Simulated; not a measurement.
# I(V) of Co(0001) / 2 layers graphene / Ni(111), part 2 of 3

Wanted: I(V), the biased transmission and the potential profile of Co(0001) / 2 layers graphene / Ni(111).

unnamed code; plane-wave DFT, PBE+D3(BJ), PAW files, collinear spin; relaxation of a short slab with its lowest layers held; PAW set soft_1 (the session's first sound run).

So far. Step 2 (Relaxation of a short slab): The largest force component on a free atom ends at 0.023 eV/Å, under the tolerance of 0.03, after 5 steps.

## 3. The bias sweep

Bulk layers are now laid under and over the relaxed middle, so that the leads repeat exactly. The density is solved on a 9×9 mesh with one point along the slab's normal, since vacuum closes the cell; the transmission takes a finer 26×26 mesh, because tunnelling weighs small parts of the zone. The current is taken at 300 K, and the energy step of 0.036 eV resolves that Fermi function; the density is filled with the wider smearing of 0.1 eV, which the coarser mesh needs. The outer part of each lead acts as a reservoir. Both signs of the bias are run because the two electrodes differ.

This step: plane-wave DFT, PBE, PAW files, collinear spin; density and current solved under bias between two reservoirs (Landauer), middle relaxed in a short slab, bulk layers laid on; PAW set soft_1.

System of this step: Co(0001) / 2 layers graphene / Ni(111). The cell holds 30 atoms: 13 Co, 4 C and 13 Ni. Cell: a = 2.505 Å, b = 2.505 Å, c = 69.939 Å, α = 90.0°, β = 90.0°, γ = 120.0°. It derives from C and Co and Ni. Regions: left lead, 13 atoms (13 Co); barrier, 4 atoms (4 C); right lead, 13 atoms (13 Ni). Vacuum lies along c.

Input file input.yaml:

```yaml
crystal:
  lattice:
    - [2.5054, 0.0, 0.0]
    - [-1.2527, 2.1697400466, 0.0]
    - [0.0, 0.0, 69.9390459794]
  atoms:
    - { symbol: Co, position: [0.0, 0.0, 0.1000871531], spin: 2.0 }
    - { symbol: Co, position: [0.3333333333, 0.6666666667, 0.1293218956], spin: 2.0 }
    - { symbol: Co, position: [0.0, 0.0, 0.1585566381], spin: 2.0 }
    - { symbol: Co, position: [0.3333333333, 0.6666666667, 0.1877913806], spin: 2.0 }
    - { symbol: Co, position: [0.0, 0.0, 0.2170261231], spin: 2.0 }
    - { symbol: Co, position: [0.3333333333, 0.6666666667, 0.2462608656], spin: 2.0 }
    - { symbol: Co, position: [0.0, 0.0, 0.2754956081], spin: 2.0 }
    - { symbol: Co, position: [0.3333333333, 0.6666666667, 0.3047303506], spin: 2.0 }
    - { symbol: Co, position: [0.0, 0.0, 0.3339650931], spin: 2.0 }
    - { symbol: Co, position: [0.3333333333, 0.6666666667, 0.3631998356], spin: 2.0 }
    - { symbol: Co, position: [0.0, 0.0, 0.3924345781], spin: 2.0 }
    - { symbol: Co, position: [0.3333333333, 0.6666666667, 0.4210591797], spin: 2.0 }
    - { symbol: Co, position: [0.0, 0.0, 0.4486258138], spin: 2.0 }
    - { symbol: C, position: [0.0, 0.0, 0.4786244833] }
    - { symbol: C, position: [0.3333333333, 0.6666666667, 0.4783216523] }
    - { symbol: C, position: [0.0, 0.0, 0.5248885099] }
    - { symbol: C, position: [0.6666666667, 0.3333333333, 0.5248929051] }
    - { symbol: Ni, position: [0.0, 0.0, 0.5549527664], spin: 1.0 }
    - { symbol: Ni, position: [0.3333333333, 0.6666666667, 0.5833675166], spin: 1.0 }
    - { symbol: Ni, position: [0.6666666667, 0.3333333333, 0.6121443648], spin: 1.0 }
    - { symbol: Ni, position: [0.0, 0.0, 0.640921213], spin: 1.0 }
    - { symbol: Ni, position: [0.3333333333, 0.6666666667, 0.6696980612], spin: 1.0 }
    - { symbol: Ni, position: [0.6666666667, 0.3333333333, 0.6984749094], spin: 1.0 }
    - { symbol: Ni, position: [0.0, 0.0, 0.7272517576], spin: 1.0 }
    - { symbol: Ni, position: [0.3333333333, 0.6666666667, 0.7560286059], spin: 1.0 }
    - { symbol: Ni, position: [0.6666666667, 0.3333333333, 0.7848054541], spin: 1.0 }
    - { symbol: Ni, position: [0.0, 0.0, 0.8135823023], spin: 1.0 }
    - { symbol: Ni, position: [0.3333333333, 0.6666666667, 0.8423591505], spin: 1.0 }
    - { symbol: Ni, position: [0.6666666667, 0.3333333333, 0.8711359987], spin: 1.0 }
    - { symbol: Ni, position: [0.0, 0.0, 0.8999128469], spin: 1.0 }
magnetization:
  spin_polarized: true
kpoints:
  mp_grid: { grid: [9, 9, 1] }
hamiltonian:
  xc: pbe
  pseudopotentials: { kind: paw, paw: { folder: soft_1 } }
scf:
  occupations: { method: fermi_dirac, width: 0.1 }
  max_iter: 80
output:
  current_voltage:
    leads: [[4, 6], [24, 25]]
    bias: [0.5, -0.5, 1.0, -1.0]
    kmesh: [26, 26]
    de: 0.036
    electrode_ends: [12, 17]
  write_potential: true
  write_density: true
  volumetric_format: npy
  elf: true
```

Started as:

```
$ dft run input.yaml --threads 8 --pin off --max-ram 15360MiB --backend cpu --events-out ev --progress --plain --runs-dir out
```

Numbers of over 12 decimals in the logs are rounded to 6 here.

The log of the run:

```text
[...]
Crystal: 30 atoms, lattice volume = 380.193 Å³
Basis set: ecut = 420 eV, 7391 PW (Γ)
Bands: 306, of which v1, the nominal top of the filled ones, is band 236 counted from 1 (235 counted from 0)
Symmetry: 6 space group operations
[...]
k-points: 12 of 81 (time reversal used)
[...]
Starting moments: Σ|m| = 39 μB on 26 of 30 sites
[...]
SCF iter   1: F=—  HF=-143545.069288 eV  |F-HF|=—  |Δ(HF+E_count)|=         —  Δρ=5.02e-2 (↑3.62e-2 ↓5.02e-2)  dr2=9.69e1  dr2_m=7.20e-1  M=34.157 μB ∫|m|=35.827 μB  β_m=0.30  ethr=3.10e-3  ⟨swp⟩=6.5  Hψ=28827  notcnv=0  defer=386
[...]
SCF iter  31: F=-143557.868665 eV  HF=-143557.868665 eV  |F-HF|=7.52e-8  |Δ(HF+E_count)|=   1.48e-9  Δρ=1.02e-6 (↑5.46e-7 ↓1.02e-6)  dr2=7.62e-8  dr2_m=3.40e-10  M=28.136 μB ∫|m|=31.660 μB  ethr=2.12e-11  ⟨swp⟩=11.5  Hψ=35085  notcnv=0
SCF 1 converged in 31 iterations: F = -143557.868665 eV  dr2 = 7.62e-8
[...]
bias +0 V, iteration  1: dr2 2.10e-1 eV, mean Fermi level 13.5644 eV
bias +0 V, iteration  2: dr2 1.12e-1 eV, mean Fermi level 13.5662 eV
bias +0 V, iteration  3: dr2 4.23e-2 eV, mean Fermi level 13.5641 eV
bias +0 V, iteration  4: dr2 3.70e-2 eV, mean Fermi level 13.5672 eV
bias +0 V, iteration  5: dr2 3.01e-2 eV, mean Fermi level 13.5604 eV
bias +0 V, iteration  6: dr2 1.41e-2 eV, mean Fermi level 13.5669 eV
bias +0 V, iteration  7: dr2 7.16e-3 eV, mean Fermi level 13.5648 eV
bias +0 V, iteration  8: dr2 2.05e-3 eV, mean Fermi level 13.5646 eV
bias +0 V, iteration  9: dr2 4.19e-3 eV, mean Fermi level 13.5655 eV
bias +0 V, iteration 10: dr2 9.02e-4 eV, mean Fermi level 13.5653 eV
bias +0 V, iteration 11: dr2 9.04e-4 eV, mean Fermi level 13.5654 eV
bias +0 V, iteration 12: dr2 3.55e-4 eV, mean Fermi level 13.5652 eV
bias +0 V, iteration 13: dr2 3.66e-5 eV, mean Fermi level 13.5655 eV
bias +0 V, iteration 14: dr2 3.01e-5 eV, mean Fermi level 13.5654 eV
bias +0 V, iteration 15: dr2 3.00e-5 eV, mean Fermi level 13.5653 eV
bias +0 V, iteration 16: dr2 1.14e-5 eV, mean Fermi level 13.5656 eV
bias +0 V, iteration 17: dr2 3.14e-6 eV, mean Fermi level 13.5653 eV
bias +0 V, iteration 18: dr2 1.44e-6 eV, mean Fermi level 13.5654 eV
bias +0 V, iteration 19: dr2 4.78e-7 eV, mean Fermi level 13.5654 eV
bias +0 V, iteration 20: dr2 3.23e-7 eV, mean Fermi level 13.5654 eV
bias +0 V, iteration 21: dr2 3.50e-7 eV, mean Fermi level 13.5654 eV
bias +0 V, iteration 22: dr2 1.33e-7 eV, mean Fermi level 13.5654 eV
bias +0 V, iteration 23: dr2 2.53e-8 eV, mean Fermi level 13.5654 eV
bias +0.5 V, iteration  1: dr2 2.27e3 eV, mean Fermi level 13.6261 eV
bias +0.5 V, iteration  2: dr2 7.66e2 eV, mean Fermi level 13.6147 eV
bias +0.5 V, iteration  3: dr2 5.91e0 eV, mean Fermi level 13.5763 eV
bias +0.5 V, iteration  4: dr2 4.84e0 eV, mean Fermi level 13.5714 eV
bias +0.5 V, iteration  5: dr2 2.26e-1 eV, mean Fermi level 13.5548 eV
bias +0.5 V, iteration  6: dr2 5.04e-1 eV, mean Fermi level 13.5711 eV
bias +0.5 V, iteration  7: dr2 3.26e-1 eV, mean Fermi level 13.5585 eV
bias +0.5 V, iteration  8: dr2 9.27e-1 eV, mean Fermi level 13.5666 eV
bias +0.5 V, iteration  9: dr2 3.65e-2 eV, mean Fermi level 13.5617 eV
bias +0.5 V, iteration 10: dr2 5.53e-2 eV, mean Fermi level 13.5652 eV
bias +0.5 V, iteration 11: dr2 3.38e-3 eV, mean Fermi level 13.5648 eV
bias +0.5 V, iteration 12: dr2 2.18e-3 eV, mean Fermi level 13.5654 eV
bias +0.5 V, iteration 13: dr2 9.63e-4 eV, mean Fermi level 13.5658 eV
bias +0.5 V, iteration 14: dr2 6.36e-4 eV, mean Fermi level 13.5656 eV
bias +0.5 V, iteration 15: dr2 1.97e-4 eV, mean Fermi level 13.5653 eV
bias +0.5 V, iteration 16: dr2 1.63e-4 eV, mean Fermi level 13.5659 eV
bias +0.5 V, iteration 17: dr2 3.32e-5 eV, mean Fermi level 13.5657 eV
[...]
bias -1 V, iteration 11: dr2 1.12e-4 eV, mean Fermi level 13.5597 eV
bias -1 V, iteration 12: dr2 3.73e-5 eV, mean Fermi level 13.5596 eV
bias -1 V, iteration 13: dr2 8.51e-6 eV, mean Fermi level 13.5597 eV
bias -1 V, iteration 14: dr2 2.52e-6 eV, mean Fermi level 13.5597 eV
bias -1 V, iteration 15: dr2 4.03e-6 eV, mean Fermi level 13.5597 eV
bias -1 V, iteration 16: dr2 1.26e-6 eV, mean Fermi level 13.5597 eV
bias -1 V, iteration 17: dr2 5.15e-7 eV, mean Fermi level 13.5597 eV
bias -1 V, iteration 18: dr2 3.88e-7 eV, mean Fermi level 13.5597 eV
bias -1 V, iteration 19: dr2 3.37e-7 eV, mean Fermi level 13.5597 eV
bias -1 V, iteration 20: dr2 2.17e-7 eV, mean Fermi level 13.5597 eV
bias -1 V, iteration 21: dr2 3.07e-7 eV, mean Fermi level 13.5597 eV
bias -1 V, iteration 22: dr2 9.57e-8 eV, mean Fermi level 13.5597 eV
transmission: 546 of 5460 steps passed
transmission: 1092 of 5460 steps passed
[...]
transmission: 5460 of 5460 steps passed
[...]
SCF converged after 31 iterations
Magnetization: 28.1365 μB (249.5682 up, 221.4318 down)
Absolute magnetization: 31.6995 μB (∫|ρ↑−ρ↓|, with the PAW one-centre terms)
[...]
Per-site moments (μB) at R_I (Å): [(1.770612, 1.033141), (1.689093, 1.033141), (1.650293, 1.033141), (1.658937, 1.033141), (1.654830, 1.033141), (1.652462, 1.033141), (1.656498, 1.033141), (1.659910, 1.033141), (1.653901, 1.033141), (1.661104, 1.033141), (1.642623, 1.018821), (1.621595, 0.994242), (1.520374, 0.865457), (-0.030891, 0.596742), (0.031475, 0.596742), (-0.011331, 0.596679), (0.019659, 0.596679), (0.525958, 0.867349), (0.595261, 1.013920), (0.609430, 1.022385), (0.625059, 1.022385), (0.624924, 1.022385), (0.630656, 1.022385), (0.628772, 1.022385), (0.624244, 1.022385), (0.622389, 1.022385), (0.621080, 1.022385), (0.633625, 1.022385), (0.676252, 1.022385), (0.680471, 1.022385)]
Free energy (F): -143557.868665 eV
[...]
Internal energy: -143556.727769 eV  (E = F + TS)
E sigma→0 (E₀):  -143557.298217 eV
Entropy (-TS):   -1.140896 eV (-38.030 meV/atom)
Fermi energy:    13.561421 eV
[...]
--- Band table (eV; the first three rows and the last of 24) ---
  k-point 0 ↑: bands = [... 232 lower, 12.3303, 12.3337, 12.3337, 12.3520, 12.3869, 12.3869, 12.4172, 12.4172, ... 66 higher]
  k-point 1 ↑: bands = [... 232 lower, 12.2525, 12.3071, 12.3083, 12.3666, 12.3671, 12.3759, 12.3803, 12.4291, ... 66 higher]
  k-point 2 ↑: bands = [... 232 lower, 12.3104, 12.3409, 12.3496, 12.3647, 12.4325, 12.4789, 12.4840, 12.5134, ... 66 higher]
  k-point 11 ↓: bands = [... 232 lower, 14.4243, 14.4428, 14.4666, 14.4859, 14.5167, 14.5187, 14.5297, 14.5611, ... 66 higher]
--- Current–voltage curve ---
  leads      : [4, 6] from 7.00 to 27.45 and [24, 25] from 40.80 to 62.94 Å, reservoirs outside 20.01 and 48.85
  electrodes : end at 31.38 and 38.81 Å
  density    : 327 bands, filled at a thermal energy of 1.000e-1 eV; current at 300 K
  bias (V)   current (A)   every other point   every other energy   edges, levels   drop (V)   electrons moved   misfit (meV)   iterations
        +0      0.0000e0            0.0000e0             0.0000e0        0.0000e0     +0.000            0.00e0           25.9   23
      +0.5     7.6242e-7           8.0354e-7            7.7652e-7       4.7923e-5     +0.495           7.29e-3           25.8   27
      -0.5    -6.5398e-7          -6.2993e-7           -6.5302e-7       1.5117e-8     -0.494          -7.11e-3           26.1   17
        +1     1.4985e-6           1.4649e-6            1.4980e-6       7.5070e-8     +0.990           1.40e-2           25.6   21
        -1    -1.9537e-6          -2.0523e-6           -1.9424e-6       1.6668e-7     -0.986          -1.27e-2           26.1   22
  At 0 V the conductance is 1.1843e-6 S, 2.1786e13 S/m².
```

The job ended after 41 min (8 threads of Arm Neoverse V1, shared host; peak memory 7.2 GiB; 5 h of CPU time).

Numbers from this step:

| Property | Result |
| --- | --- |
| free energy | -143557.8687 eV |
| energy at zero smearing | -143557.2982 eV |
| Fermi energy | 13.56 eV |
| magnetization | 28.14 μB |
| absolute magnetization | 31.70 μB |
| conductance at 0 V | 2.18e13 S/m² |
| conductance at 0 V per cell | 0.01529 G₀ |
| current at 0.5 V | 7.62e-7 A |
| voltage drop at 0.5 V | 0.4954 V |
| current at -0.5 V | -6.54e-7 A |
| voltage drop at -0.5 V | -0.4944 V |
| current at 1 V | 1.50e-6 A |
| voltage drop at 1 V | 0.9897 V |
| current at -1 V | -1.95e-6 A |
| voltage drop at -1 V | -0.9860 V |
| cell area | 5.436 Å² |

Cell area 5.436 Å². Table of current through one cell by bias:

| bias (V) | I (μA) | current ampere up (μA) | current_ampere down (μA) |
| --- | --- | --- | --- |
| -1.000 | -1.95 | -0.901 | -1.05 |
| -0.500 | -0.654 | -0.348 | -0.306 |
| 0.000 | 0 | 0 | 0 |
| 0.500 | 0.762 | 0.289 | 0.473 |
| 1.000 | 1.50 | 0.728 | 0.771 |

Curves for up to five of the biases; the window between the two Fermi levels is ±V/2. The transmission per spin, zone mean, spin up by energy, zero at the mean Fermi level; read off at these points:

| energy (eV) | 0 V | 0.5 V | -0.5 V | 1 V | -1 V |
| --- | --- | --- | --- | --- | --- |
| -0.792 | - | - | - | 0.0123 | 0.0103 |
| -0.720 | - | - | - | 0.0163 | 0.0127 |
| -0.648 | - | - | - | 0.0158 | 0.0147 |
| -0.540 | - | 0.0200 | 0.0198 | 0.0209 | 0.0143 |
| -0.468 | - | 0.0193 | 0.0191 | 0.0195 | 0.0189 |
| -0.396 | - | 0.0182 | 0.0212 | 0.0221 | 0.0168 |
| -0.324 | - | 0.0136 | 0.0275 | 0.0217 | 0.0192 |
| -0.252 | 0.0172 | 0.0147 | 0.0243 | 0.0269 | 0.0186 |
| -0.144 | 0.0163 | 0.0144 | 0.0161 | 0.0379 | 0.0267 |
| -0.108 | 0.0170 | 0.0142 | 0.0164 | 0.0320 | 0.0332 |
| -0.072 | 0.0164 | 0.0142 | 0.0164 | 0.0139 | 0.0333 |
| 0.000 | 0.0163 | 0.0153 | 0.0162 | 0.0133 | 0.0349 |
| 0.072 | 0.0159 | 0.0148 | 0.0187 | 0.0129 | 0.0308 |
| 0.144 | 0.0158 | 0.0160 | 0.0181 | 0.0130 | 0.0175 |
| 0.252 | 0.0156 | 0.0153 | 0.0205 | 0.0144 | 0.0209 |
| 0.324 | - | 0.0151 | 0.0206 | 0.0139 | 0.0207 |
| 0.396 | - | 0.0150 | 0.0217 | 0.0145 | 0.0204 |
| 0.468 | - | 0.0149 | 0.0220 | 0.0146 | 0.0246 |
| 0.540 | - | 0.0156 | 0.0224 | 0.0144 | 0.0244 |
| 0.648 | - | - | - | 0.0141 | 0.0252 |
| 0.720 | - | - | - | 0.0142 | 0.0237 |
| 0.792 | - | - | - | 0.0154 | 0.0245 |

Curves for up to five of the biases; the window between the two Fermi levels is ±V/2. Transmission per spin, zone mean, spin down against energy, zero at the mean Fermi level; read off at these points:

| energy (eV) | 0 V | 0.5 V | -0.5 V | 1 V | -1 V |
| --- | --- | --- | --- | --- | --- |
| -0.792 | - | - | - | 0.0142 | 0.0181 |
| -0.684 | - | - | - | 0.0167 | 0.0168 |
| -0.576 | - | - | - | 0.0183 | 0.0175 |
| -0.468 | - | 0.0237 | 0.0148 | 0.0273 | 0.0134 |
| -0.324 | - | 0.0191 | 0.0119 | 0.0422 | 0.0164 |
| -0.216 | 0.0138 | 0.0257 | 0.0101 | 0.0423 | 0.0128 |
| -0.144 | 0.0136 | 0.0317 | 0.0109 | 0.0252 | 0.0143 |
| -0.108 | 0.0115 | 0.0290 | 0.0125 | 0.0150 | 0.0150 |
| -0.072 | 0.0140 | 0.0337 | 0.0143 | 0.0118 | 0.0157 |
| 0.000 | 0.0181 | 0.0319 | 0.0162 | 0.0121 | 0.0167 |
| 0.108 | 0.0170 | 0.0254 | 0.0189 | 0.00822 | 0.0207 |
| 0.216 | 0.0252 | 0.00918 | 0.0178 | 0.00895 | 0.0205 |
| 0.324 | - | 0.00956 | 0.0225 | 0.00871 | 0.0332 |
| 0.468 | - | 0.0136 | 0.0281 | 0.00851 | 0.103 |
| 0.576 | - | - | - | 0.00981 | 0.0773 |
| 0.684 | - | - | - | 0.0129 | 0.0630 |
| 0.792 | - | - | - | 0.0122 | 0.0280 |

Table of open channels of the leads at 0 V, zone mean by energy, zero at the Fermi level:

| energy (eV) | channels left up | channels_left down | channels right up | channels_right down |
| --- | --- | --- | --- | --- |
| -0.288 | 0.525 | 1.26 | 0.565 | 1.54 |
| -0.252 | 0.541 | 1.26 | 0.574 | 1.53 |
| -0.216 | 0.533 | 1.22 | 0.592 | 1.56 |
| -0.180 | 0.541 | 1.27 | 0.581 | 1.62 |
| -0.144 | 0.577 | 1.31 | 0.581 | 1.60 |
| -0.108 | 0.595 | 1.34 | 0.599 | 1.60 |
| -0.072 | 0.612 | 1.29 | 0.599 | 1.66 |
| -0.036 | 0.595 | 1.28 | 0.652 | 1.73 |
| 0.000 | 0.595 | 1.29 | 0.652 | 1.80 |
| 0.036 | 0.595 | 1.27 | 0.652 | 1.81 |
| 0.072 | 0.595 | 1.31 | 0.652 | 1.80 |
| 0.108 | 0.586 | 1.29 | 0.652 | 1.97 |
| 0.144 | 0.586 | 1.28 | 0.670 | 1.96 |
| 0.180 | 0.577 | 1.28 | 0.670 | 1.61 |
| 0.216 | 0.577 | 1.21 | 0.670 | 1.43 |
| 0.252 | 0.577 | 1.21 | 0.661 | 1.27 |
| 0.288 | 0.612 | 1.21 | 0.679 | 1.12 |

The Hartree potential energy less that at 0 V, planar mean by z:

| z (Å) | 0.5 V (eV) | -0.5 V (eV) | 1 V (eV) | -1 V (eV) |
| --- | --- | --- | --- | --- |
| 0.0 | 0.0028 | -0.0032 | 0.0021 | -0.0119 |
| 2.5 | 0.120 | -0.120 | 0.239 | -0.249 |
| 5.0 | 0.231 | -0.230 | 0.460 | -0.471 |
| 7.5 | 0.250 | -0.251 | 0.499 | -0.502 |
| 10.0 | 0.250 | -0.253 | 0.500 | -0.505 |
| 12.5 | 0.250 | -0.252 | 0.499 | -0.505 |
| 15.0 | 0.250 | -0.251 | 0.498 | -0.503 |
| 17.5 | 0.248 | -0.249 | 0.495 | -0.498 |
| 20.0 | 0.247 | -0.248 | 0.493 | -0.494 |
| 22.5 | 0.247 | -0.247 | 0.491 | -0.493 |
| 25.0 | 0.246 | -0.248 | 0.492 | -0.494 |
| 27.5 | 0.244 | -0.245 | 0.490 | -0.487 |
| 30.0 | 0.240 | -0.236 | 0.477 | -0.466 |
| 32.5 | 0.217 | -0.209 | 0.435 | -0.378 |
| 35.0 | 0.00843 | 0.00260 | 0.0406 | 0.0293 |
| 37.5 | -0.229 | 0.230 | -0.434 | 0.442 |
| 40.0 | -0.247 | 0.247 | -0.494 | 0.487 |
| 42.5 | -0.247 | 0.247 | -0.497 | 0.489 |
| 45.0 | -0.248 | 0.247 | -0.498 | 0.492 |
| 47.5 | -0.248 | 0.246 | -0.496 | 0.490 |
| 50.0 | -0.247 | 0.246 | -0.495 | 0.489 |
| 52.5 | -0.248 | 0.247 | -0.498 | 0.493 |
| 55.0 | -0.249 | 0.248 | -0.500 | 0.495 |
| 57.5 | -0.249 | 0.248 | -0.500 | 0.494 |
| 60.0 | -0.249 | 0.248 | -0.499 | 0.495 |
| 62.5 | -0.248 | 0.248 | -0.498 | 0.494 |
| 65.0 | -0.224 | 0.223 | -0.454 | 0.446 |
| 67.5 | -0.111 | 0.111 | -0.229 | 0.220 |

Spin density in the ca plane at fractional y = 1.000, with atoms of Co and C and Ni within 0.2 Å of it.

Values in e/Å³, 5 rows by 16 columns, each cell a mean:
```
0.0 0.0 0.4 1.2 0.0 0.0 0.5 1.0 0.0 0.0 0.0 0.0 0.0 0.0 0.5 0.0
0.0 0.0 0.0 0.1 0.0 0.0 0.0 0.1 0.0 0.0 0.0 0.0 0.0 0.0 0.0 0.0
0.0 0.1 0.0 0.0 0.0 0.1 0.0 0.0 0.0 0.0 0.0 0.0 0.0 0.0 0.0 0.0
0.0 0.0 0.1 0.3 0.0 0.0 0.1 0.2 0.0 0.0 0.0 0.0 0.0 0.0 0.1 0.0
0.0 0.0 0.7 2.2 0.0 0.0 0.9 1.7 0.0 0.0 0.0 0.0 0.0 0.0 0.9 0.0
```
Columns run along c (16.0 Å, from fractional 0.35 to 0.58 of the cell), rows up along a (2.5 Å). Atoms in or near the plane, at fractional coordinates: Co at (0.39, 0.00), Co at (0.45, 0.00), C at (0.48, 0.00), C at (0.52, 0.00), Ni at (0.55, 0.00).

Valence density in the ca plane at fractional y = 1.000, with atoms of Co and C and Ni within 0.2 Å of it. It is the smooth field of the valence electrons, not physical close to the nuclei.

Ten steps, logarithmic in the rise over the least value, from '0' (0 e/Å³) to '9' (51 e/Å³), each cell a mean:
```
00147851123320000123221378620000000000026873
11124531122210000122211145310111000111013542
11011110012210000012110011100121101121001111
21001100011110000011110000000122101221000000
21011100012110000012110011100122101221001110
11113321112210000022210123210111000111012331
10136741123310000123211267520000000000015763
00148962123320000123221389721000000000027984
```
Columns run along c (16.0 Å, from fractional 0.43 to 0.65 of the cell), rows up along a (2.5 Å). Atoms in or near the plane, at fractional coordinates: Co at (0.45, 0.00), C at (0.48, 0.00), C at (0.52, 0.00), Ni at (0.55, 0.00), Ni at (0.64, 0.00).

Electrostatic potential energy in the ca plane at fractional y = 1.000, with atoms of Co and C and Ni within 0.2 Å of it. With pseudopotentials it is smooth inside the atoms' cores, unlike the true potential.

Values in eV, 5 rows by 16 columns, each cell a mean:
```
 13  13 -11 -25  12  12 -14 -23  -3 -18  15   9 -25   3   1   5
  7   3   7   1   8   2   6   1  10   5  16  14   3  12   0  11
  4  -4  13  12   5  -5  12  11  11   7  16  14   5  13  11  12
 10   8   0 -11  10   7  -2 -10   6  -2  16  13  -5   9  -6   9
 13  14 -14 -27  12  13 -17 -26  -7 -24  15   7 -32   0   9   3
```
Columns run along c (16.0 Å, from fractional 0.35 to 0.58 of the cell; values clipped at the 3rd and 97th percentile), rows up along a (2.5 Å). Atoms in or near the plane, at fractional coordinates: Co at (0.39, 0.00), Co at (0.45, 0.00), C at (0.48, 0.00), C at (0.52, 0.00), Ni at (0.55, 0.00).

The biased cycles converged, and the potential of a lead differs from one period to the next by at most 26 meV, within some hundredths of an eV as wanted.

By hand: at 1 V the transmission averages 0.0193 per spin between −V/2 and V/2, so I ≈ G0 T V = 7.748×10⁻⁵ S × 0.0193 × 1 V = 1.5e-6 A, against 1.5e-6 A from the program's sum.

## 4. Differences of the sweep

This step: plane-wave DFT, PBE, PAW files, collinear spin; density and current solved under bias between two reservoirs (Landauer), differences of the sweep; PAW set soft_1.

The dI/dV by differences by bias:

| bias (V) | dI/dV by differences (G0 a cell) |
| --- | --- |
| -0.750 | 0.0335 |
| -0.250 | 0.0169 |
| 0.250 | 0.0197 |
| 0.750 | 0.0190 |

Rectification, by row:

| \|V\| (V) | I(+V) / \|I(-V)\| |
| --- | --- |
| 0.5 | 1.166 |
| 1 | 0.767 |

[end of part 2 of 3]

[Logs are printed without paths, hosts, clocks, repeated set-up lines and the standing remarks that a program may print on its own settings, such as how far it seeks lower states.]

[Hosts, paths, dates, database ids (printed as entryN), source tags and the programs' standing remarks are cut or masked in the printed files.]
